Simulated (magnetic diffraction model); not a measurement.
# YbTeClO4 below its ordering temperature

Space group C2/m (no. 12), a = 11.0980 Å, b = 7.6640 Å, c = 7.1090 Å, β = 103.85°.

| site | atom | x | y | z |
| --- | --- | --- | --- | --- |
| 4i | Yb | 0.7624 | 0 | 0.8905 |
| 4i | Te | 0.6363 | 0 | 0.2675 |
| 4i | Cl | 0.0131 | 0 | 0.7592 |
| 4i | O | 0.7022 | 0 | 0.5377 |
| 8j | O | 0.6969 | 0.8104 | 0.1617 |
| 4i | O | 0.5380 | 0 | 0.7927 |

The compound is invented for this exercise: a known structure type with other elements, its cell scaled to their sizes and not relaxed.

Only Yb is taken to order (form factors of Yb3+); orders and moment sizes are assumed, and not adapted to the symmetry. Radiation: neutrons of λ = 2.0775 Å, 8° to 50°; isotropic B of 0.51 Å² (Yb), 0.51 Å² (Te), 0.93 Å² (Cl) and 1.02 Å² (O). Simulated constant-wavelength pattern: nuclear and magnetic terms add, the magnetic one as |2.695 fm × Σ f S⊥ exp(2πi Q·r) exp(−B s²)|², summed over all Q at one angle with the factor 1/(sin²θ cos θ). For collinear order S is the moment m, which repeats by lattice and centring translations R with the sign exp(−2πi k·R). Free-ion form factors, Sears's scattering lengths of 1992, no absorption; a label names one of the reflections at its angle. The strongest nuclear line in the range is 100, and lines under 0.2 are left out.

Above the ordering temperature:

| 2θ (°) | index | I |
| --- | --- | --- |
| 17.31 | (0 0 1) | 44.5 |
| 19.15 | (1 1 0) | 2.3 |
| 22.23 | (2 0 0) | 31.5 |
| 24.04 | (1 1 -1) | 3.3 |
| 31.46 | (0 2 0) | 100.0 |
| 31.51 | (2 0 1) | 25.9 |
| 35.03 | (0 0 2) | 26.5 |
| 36.87 | (2 0 -2) | 5.6 |
| 37.25 | (3 1 0) | 34.0 |
| 37.59 | (3 1 -1) | 30.3 |
| 37.70 | (1 1 -2) | 5.4 |
| 38.86 | (2 2 0) | 1.4 |
| 40.43 | (2 2 -1) | 0.4 |
| 42.63 | (1 1 2) | 10.1 |
| 44.53 | (4 0 -1) | 4.7 |
| 44.84 | (3 1 1) | 0.7 |
| 45.12 | (2 2 1) | 0.8 |
| 45.36 | (4 0 0) | 28.6 |
| 45.72 | (3 1 -2) | 21.1 |
| 46.46 | (2 0 2) | 25.2 |
| 47.79 | (0 2 2) | 7.4 |
| 49.23 | (2 2 -2) | 62.9 |
(The table stops after 22 lines; 1 more lie at higher angle.)

Below it (cell unchanged):

```csv
2θ (°),I
8.63,45.0
17.31,44.5
19.15,2.3
19.90,1.2
21.84,5.9
22.12,0.5
22.23,31.5
24.04,3.3
25.78,5.3
26.09,1.4
30.07,0.6
30.28,4.6
31.46,100.0
31.51,25.9
32.68,0.4
34.72,3.1
35.03,26.5
36.34,1.3
36.87,5.6
37.25,34.0
37.59,30.3
37.70,5.4
38.55,0.9
38.62,1.2
38.86,1.4
40.43,0.4
40.84,3.2
41.11,1.6
41.31,0.4
42.63,10.1
44.02,1.1
44.07,0.2
44.53,4.7
44.84,0.7
45.12,0.8
45.36,28.6
```
(The table stops after 36 lines; 7 more lie at higher angle.)

**Question.** Find the propagation vector, then choose among these models:
A. collinear moments along [010], 2.3 μB on Yb; signs + at (0.7624, 0, 0.8905), − at (0.2376, 0, 0.1095)
B. collinear moments along [010], 2.3 μB on Yb; signs + at (0.7624, 0, 0.8905), + at (0.2376, 0, 0.1095)
C. collinear moments along [100], 2.3 μB on Yb; signs + at (0.7624, 0, 0.8905), + at (0.2376, 0, 0.1095)
D. collinear moments along [100], 2.3 μB on Yb; signs + at (0.7624, 0, 0.8905), − at (0.2376, 0, 0.1095)

The new lines index as (0 0 1/2) at 8.63°, (1 1 -1/2) at 19.90°, (2 0 -1/2) at 21.84° and (1 1 1/2) at 22.12°, that is as H ± k with k = (0 0 3/2). Half indices mean that the moments reverse under translations with k·R a half-integer, and the magnetic cell has twice the primitive volume.

Magnetic intensity, observed (below minus above) and for each model:

| 2θ (°) | index | observed | A | B | C | D |
| --- | --- | --- | --- | --- | --- | --- |
| 8.63 | (0 0 1/2) | 45.0 | 45.0 | 5.8 | 5.8 | 45.0 |
| 19.90 | (1 1 -1/2) | 1.2 | 1.2 | 6.0 | 11.0 | 2.2 |
| 21.84 | (2 0 -1/2) | 5.9 | 5.9 | 1.8 | <0.2 | <0.2 |
| 22.12 | (1 1 1/2) | 0.5 | 0.5 | 7.0 | 10.7 | 0.8 |
| 25.78 | (2 0 1/2) | 5.3 | 5.3 | <0.2 | <0.2 | 1.6 |
| 30.28 | (1 1 -3/2) | 4.6 | 4.6 | 1.1 | 1.4 | 5.5 |
| 32.68 | (0 2 1/2) | 0.4 | 0.4 | <0.2 | 0.8 | 5.9 |
| 40.20 | (3 1 1/2) | <0.2 | <0.2 | 3.5 | 1.4 | <0.2 |

Model A matches.

The structure used: k = (0 0 3/2), collinear moments along [010], 2.3 μB on Yb; signs + at (0.7624, 0, 0.8905), − at (0.2376, 0, 0.1095).

[Logs are printed without paths, hosts, clocks, repeated set-up lines and the standing remarks that a program may print on its own settings, such as how far it seeks lower states.]
